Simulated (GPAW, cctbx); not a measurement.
# Reading charge transfer from structure factors

BaCuSCl, P4/nmm (no. 129, origin choice 1), a = 4.6347 Å, b = 4.6347 Å, c = 9.0960 Å, α = 90.00°, β = 90.00°, γ = 90.00°.

```
atom  mult.    x  y       z
 Ba1      2  1/2  0  0.2208
 Cu1      2    0  0     1/2
 Cl1      2    0  0       0
  S1      2  1/2  0  0.5997
```

The cell comes from substitution in a known structure type and wasn't matched to any measured phase.

Absolute values of the static structure factors of the conventional cell from DFT (PBE, GPAW) against free spherical atoms, in electrons:

| hkl | d (Å) | free atoms | crystal |
| --- | --- | --- | --- |
| 001 | 9.096 | 28.99 | 28.94 |
| 002 | 4.548 | 2.37 | 1.96 |
| 101 | 4.130 | 82.03 | 81.99 |
| 110 | 3.277 | 43.02 | 43.30 |
| 102 | 3.246 | 57.88 | 58.19 |
| 111 | 3.083 | 20.63 | 19.89 |
| 003 | 3.032 | 64.93 | 64.33 |
| 112 | 2.659 | 149.95 | 150.02 |
| 103 | 2.537 | 97.67 | 97.66 |
| 200 | 2.317 | 177.34 | 177.27 |

**Question.** Which way does charge move, and which reflections show it best?

Project each element's phase sum on the total phase. |F| rises if density moves to atoms that scatter in phase and falls if it moves to atoms that scatter against it; the rule is for low angles, since changes of shape take over beyond. Where all elements are in phase the terms compete, and the compactness of the donor's and the acceptor's density matters too.

| hkl | Ba in phase | Cu in phase | Cl in phase | S in phase | change (e) | (%) |
| --- | --- | --- | --- | --- | --- | --- |
| 001 | -0.4 | +2.0 | -2.0 | +1.6 | -0.06 | -0.2 |
| 002 | +1.9 | -2.0 | -2.0 | -0.6 | -0.41 | -17.3 |
| 101 | +2.0 | 0.0 | 0.0 | -1.2 | -0.04 | 0.0 |
| 110 | +2.0 | -2.0 | -2.0 | +2.0 | +0.28 | +0.7 |
| 102 | +0.7 | 0.0 | 0.0 | +1.9 | +0.31 | +0.5 |
| 111 | +0.4 | +2.0 | -2.0 | -1.6 | -0.74 | -3.6 |
| 003 | +1.0 | +2.0 | -2.0 | -0.6 | -0.61 | -0.9 |
| 112 | +1.9 | +2.0 | +2.0 | -0.6 | +0.07 | 0.0 |

Low-angle reflections that set elements apart and change by more than 0.05 e: 001, 002, 110, 102, 111, 003 and 112 (101 hardly moves and tells little). The signs fit a gain of density on Cl and S and a loss on Ba and Cu, apart from 112. The best witness is 002, -17.3 %, where S enters with -0.6. The real-space density agrees: Voronoi charges Ba +0.14, Cu +0.19, Cl -0.09, S -0.25 e. The shortest bond, Cu–S, has Δρ = +0.04 e/Å³ at its midpoint. Limits: no Hubbard U on Cu.

Run times and hardware (BaCuSCl), on shared hosts:

| program | run | level | atoms | k-mesh | cutoff | hardware | wall time |
| --- | --- | --- | --- | --- | --- | --- | --- |
| GPAW | relaxation | PBE | 8 | 3×3×2 | 570 eV | 4 MPI ranks of Intel Xeon at 2.80GHz (Skylake/Cascade Lake) | 3.4 min |
| GPAW | SCF and density | PBE | 8 | 4×4×2 | 450 eV | 4 MPI ranks of Intel Xeon at 2.80GHz (Skylake/Cascade Lake) | 21 s |
| cctbx | structure factors | – | – | – | – | 1 thread of Intel Xeon at 2.80GHz (Skylake/Cascade Lake) | 0.34 s |

Each time is that of one step. Some steps read the files of earlier runs, which need not all be listed here.

[Outputs are excerpts: Python notices, other lines and further rows are left out; steps that failed or that the build refused (PBEsol, TPSS) are not shown.]

[Logs are printed without paths, hosts, clocks, repeated set-up lines and the standing remarks that a program may print on its own settings, such as how far it seeks lower states.]
